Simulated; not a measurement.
## V(100) with 4 layers of random V-Cr, 2x2: scattering by chemical disorder

Wanted: resistance against the alloy's length, first V(100) with 4 layers of random V-Cr, 2x2.

Calculated with an electronic-structure code; plane-wave DFT, PBE, PAW files; ballistic transport by layer matching (Landauer), zero bias; PAW set soft_1.

Most raw output is cut from this account.

### 1. Starting point

The cell holds 56 atoms: 44 V and 12 Cr. Its edges and angles: a = 6.052 Å, b = 6.052 Å, c = 21.182 Å, α = 90.0°, β = 90.0°, γ = 90.0°. It derives from V. Regions: lead, 40 atoms (40 V); scattering region, 16 atoms (12 Cr and 4 V). The structure is stacked along c, and the current runs across the ab planes.

### 2. With 4 alloy layers

In 4 layers a share of 0.75 of the sites is given to Cr at random. The layers about the cell's end stay perfect and serve as the lead. Energies from -0.05 to 0.05 eV in steps of 0.05 eV are too few for the program's thermal sum, so it prints no conductance; for a metal the transmission near the Fermi level serves, at a fraction of the cost.

Input file input.yaml:

```yaml
crystal:
  lattice:
    - [6.052, 0.0, 0.0]
    - [0.0, 6.052, 0.0]
    - [0.0, 0.0, 21.182]
  atoms:
    - { symbol: V, position: [0.0, 0.0, 0.0357142857] }
    - { symbol: V, position: [0.0, 0.5, 0.0357142857] }
    - { symbol: V, position: [0.5, 0.0, 0.0357142857] }
    - { symbol: V, position: [0.5, 0.5, 0.0357142857] }
    - { symbol: V, position: [0.25, 0.25, 0.1071428571] }
    - { symbol: V, position: [0.25, 0.75, 0.1071428571] }
    - { symbol: V, position: [0.75, 0.25, 0.1071428571] }
    - { symbol: V, position: [0.75, 0.75, 0.1071428571] }
[... 44 atom lines left out ...]
    - { symbol: V, position: [0.25, 0.25, 0.9642857143] }
    - { symbol: V, position: [0.25, 0.75, 0.9642857143] }
    - { symbol: V, position: [0.75, 0.25, 0.9642857143] }
    - { symbol: V, position: [0.75, 0.75, 0.9642857143] }
kpoints:
  mp_grid: { grid: [4, 4, 1] }
hamiltonian:
  xc: pbe
  pseudopotentials: { kind: paw, paw: { folder: soft_1 } }
scf:
  occupations: { method: fermi_dirac, width: 0.1 }
output:
  transmission: { leads: [[0, 4]], kmesh: [8, 8], e_range: [-0.05, 0.05], de: 0.05 }
  write_potential: true
  write_density: true
  volumetric_format: npy
```

On the command line:

```console
dft run input.yaml --threads 4 --pin off --max-ram 15360MiB --backend cpu --events-out ev --progress --plain --runs-dir out
```

Wall time 9.8 min (4 threads of Arm Neoverse V1, shared host); peak memory 6.9 GiB; 34 min of CPU time.

This run has no spin polarisation, although Cr and V can carry a moment.

This step gave:

- free energy: -168678.8574 eV
- energy at zero smearing: -168677.4908 eV
- Fermi energy: 15.90 eV
- cell area: 36.63 Å²
- transmission per spin nearest the Fermi level: 5.426
- open channels per spin nearest the Fermi level: 10.05
- step of the lead's potential: 2.1 meV

Per spin. Transmission, zone mean against energy, zero at the Fermi level:

```
energy (eV)  transmission, zone mean
    -0.0500                     5.64
     0.0000                     5.43
     0.0500                     5.30
```

Per spin. The open channels, zone mean, lead by energy, zero at the Fermi level:

| energy (eV) | open channels, zone mean, lead |
| --- | --- |
| -0.0500 | 10.5 |
| 0.0000 | 10.0 |
| 0.0500 | 9.42 |

Transmission over k1 and k2. At 0.0000 eV from the Fermi level.

Ten even steps from '0' (2.5) to '9' (10.0):
```
00123200
01478740
02788872
13889883
02788872
00478741
00023210
10001000
```
Columns: k1 (b1) from -0.5 to 0.375; rows upwards: k2 (b2) from -0.5 to 0.375.

Open channels over k1 and k2. At 0.0000 eV from the Fermi level.

Ten even steps from '0' (4.0) to '9' (14.0):
```
20588850
25899985
28977798
68977798
28977798
25899985
20588850
02226222
```
Columns: k1 (b1) from -0.5 to 0.375; rows upwards: k2 (b2) from -0.5 to 0.375.

Over the solved energies the transmission per spin lies between 5.30 and 5.64, out of 9.98 channels of the lead on average (up to 10.5).

### 3. With 8 alloy layers

In 8 layers a share of 0.75 of the sites is given to Cr at random. A fresh draw is used; the growth of the resistance with length is what counts.

System of this step: V(100) with 8 layers of random V-Cr, 2x2. The cell holds 72 atoms: 48 V and 24 Cr. Its edges and angles: a = 6.052 Å, b = 6.052 Å, c = 27.234 Å, α = 90.0°, β = 90.0°, γ = 90.0°. It derives from V. Regions: lead, 40 atoms (40 V); scattering region, 32 atoms (8 V and 24 Cr). The structure is stacked along c, and the current runs across the ab planes.

Input file input.yaml:

```yaml
crystal:
  lattice:
    - [6.052, 0.0, 0.0]
    - [0.0, 6.052, 0.0]
    - [0.0, 0.0, 27.234]
  atoms:
    - { symbol: V, position: [0.0, 0.0, 0.0277777778] }
    - { symbol: V, position: [0.0, 0.5, 0.0277777778] }
    - { symbol: V, position: [0.5, 0.0, 0.0277777778] }
    - { symbol: V, position: [0.5, 0.5, 0.0277777778] }
    - { symbol: V, position: [0.25, 0.25, 0.0833333333] }
    - { symbol: V, position: [0.25, 0.75, 0.0833333333] }
    - { symbol: V, position: [0.75, 0.25, 0.0833333333] }
    - { symbol: V, position: [0.75, 0.75, 0.0833333333] }
[... 60 atom lines left out ...]
    - { symbol: V, position: [0.25, 0.25, 0.9722222222] }
    - { symbol: V, position: [0.25, 0.75, 0.9722222222] }
    - { symbol: V, position: [0.75, 0.25, 0.9722222222] }
    - { symbol: V, position: [0.75, 0.75, 0.9722222222] }
kpoints:
  mp_grid: { grid: [4, 4, 1] }
hamiltonian:
  xc: pbe
  pseudopotentials: { kind: paw, paw: { folder: soft_1 } }
scf:
  occupations: { method: fermi_dirac, width: 0.1 }
output:
  transmission: { leads: [[0, 4]], kmesh: [8, 8], e_range: [-0.05, 0.05], de: 0.05 }
  write_potential: true
  write_density: true
  volumetric_format: npy
```

Wall time 30 min (4 threads); peak memory 10 GiB.

This step gave:

```yaml
free_energy: -220859.3876 eV
energy_at_zero_smearing: -220857.7695 eV
fermi_energy: 15.84 eV
transmission_per_spin_nearest_the_fermi_level: 4.007
step_of_the_lead_s_potential: 1.5 meV
```

Per spin. The transmission, zone mean by energy, zero at the Fermi level:

| energy (eV) | transmission, zone mean |
| --- | --- |
| -0.0500 | 4.07 |
| 0.0000 | 4.01 |
| 0.0500 | 3.94 |

Over the solved energies the transmission per spin lies between 3.94 and 4.07, out of 9.91 channels of the lead on average (up to 10.4).

### 4. With 12 alloy layers

In 12 layers a share of 0.75 of the sites is given to Cr at random. A fresh draw is used; the growth of the resistance with length is what counts.

System of this step: V(100) with 12 layers of random V-Cr, 2x2. The cell holds 88 atoms: 52 V and 36 Cr. Cell: a = 6.052 Å, b = 6.052 Å, c = 33.286 Å, α = 90.0°, β = 90.0°, γ = 90.0°. It derives from V. Regions: lead, 40 atoms (40 V); scattering region, 48 atoms (36 Cr and 12 V). The structure is stacked along c, and the current runs across the ab planes.

Input file input.yaml:

```yaml
crystal:
  lattice:
    - [6.052, 0.0, 0.0]
    - [0.0, 6.052, 0.0]
    - [0.0, 0.0, 33.286]
  atoms:
    - { symbol: V, position: [0.0, 0.0, 0.0227272727] }
    - { symbol: V, position: [0.0, 0.5, 0.0227272727] }
    - { symbol: V, position: [0.5, 0.0, 0.0227272727] }
    - { symbol: V, position: [0.5, 0.5, 0.0227272727] }
    - { symbol: V, position: [0.25, 0.25, 0.0681818182] }
    - { symbol: V, position: [0.25, 0.75, 0.0681818182] }
    - { symbol: V, position: [0.75, 0.25, 0.0681818182] }
    - { symbol: V, position: [0.75, 0.75, 0.0681818182] }
[... 76 atom lines left out ...]
    - { symbol: V, position: [0.25, 0.25, 0.9772727273] }
    - { symbol: V, position: [0.25, 0.75, 0.9772727273] }
    - { symbol: V, position: [0.75, 0.25, 0.9772727273] }
    - { symbol: V, position: [0.75, 0.75, 0.9772727273] }
kpoints:
  mp_grid: { grid: [4, 4, 1] }
hamiltonian:
  xc: pbe
  pseudopotentials: { kind: paw, paw: { folder: soft_1 } }
scf:
  occupations: { method: fermi_dirac, width: 0.1 }
output:
  transmission: { leads: [[0, 4]], kmesh: [8, 8], e_range: [-0.05, 0.05], de: 0.05 }
  write_potential: true
  write_density: true
  volumetric_format: npy
```

The job ended after 42 min (4 threads; peak memory 7.5 GiB; 2.5 h of CPU time).

Numbers from this step:

```
free energy                                   : -273040.1732 eV
energy at zero smearing                       : -273038.3963 eV
Fermi energy                                  : 15.81 eV
transmission per spin nearest the Fermi level : 3.421
step of the lead's potential                  : 1.7 meV
```

Per spin. Transmission, zone mean against energy, zero at the Fermi level:

| energy (eV) | transmission, zone mean |
| --- | --- |
| -0.0500 | 3.58 |
| 0.0000 | 3.42 |
| 0.0500 | 3.28 |

Over the solved energies the transmission per spin lies between 3.28 and 3.58, out of 9.90 channels of the lead on average (up to 10.4).

### 5. Resistance against length

This step: plane-wave DFT, PBE, PAW files; ballistic transport by layer matching (Landauer), zero bias; residual resistivity from the slope of the area resistance, atoms on the host's lattice; PAW set soft_1.

Numbers from this step:

- resistivity: 42.05 µΩ cm
- intercept: 0.1572 fΩ m²
- scatter about the fit: 0.02643 fΩ m²

Resistance, by row:

| run | length (Å) | T | channels N | RA (fΩ m²) |
| --- | --- | --- | --- | --- |
| n4 | 6.052 | 5.456 | 9.984 | 0.393 |
| n8 | 12.1 | 4.004 | 9.911 | 0.7036 |
| n12 | 18.16 | 3.427 | 9.901 | 0.902 |

Table of area resistance by length of the alloy:

```csv
length of the alloy (Å),area resistance (fΩ m²)
6.05,0.393
12.10,0.704
18.16,0.902
```

The area resistance goes from 0.39 to 0.90 fΩ m² between 6.1 and 18.2 Å, a slope of 42 µΩ cm.

By hand from the end points: (0.9020 − 0.3930) fΩ m² / (18.16 − 6.05) Å = 42 µΩ cm, since 1 fΩ m² per Å is 1000 µΩ cm.

### 6. Outcome

```
resistivity from the slope  : 42.1 µΩ cm
area resistance over 6.05 Å : 0.393 fΩ m²
area resistance over 12.1 Å : 0.704 fΩ m²
area resistance over 18.2 Å : 0.902 fΩ m²
```

In words: The slope gives 42 µΩ cm. The points scatter by 0.026 fΩ m² about the line, with one random draw a length in a 2x2 cell, so the slope is a rough value. Read with a model of isotropic scattering on a spherical Fermi surface and the lead's 2.1×10¹⁵ S/m², this slope means a mean free path near 8.5 Å (a rough figure, since the alloy's own channel count differs); over these lengths the model's slope is within 3 % of its bulk resistivity. The atoms sit on the host's lattice, so scattering by size misfit is left out. The runs have no spin polarisation, although Cr can order magnetically, which would change the channels.

[Logs are printed without paths, hosts, clocks, repeated set-up lines and the standing remarks that a program may print on its own settings, such as how far it seeks lower states.]

[Hosts, paths, dates, database ids (printed as entryN), source tags and the programs' standing remarks are cut or masked in the printed files.]
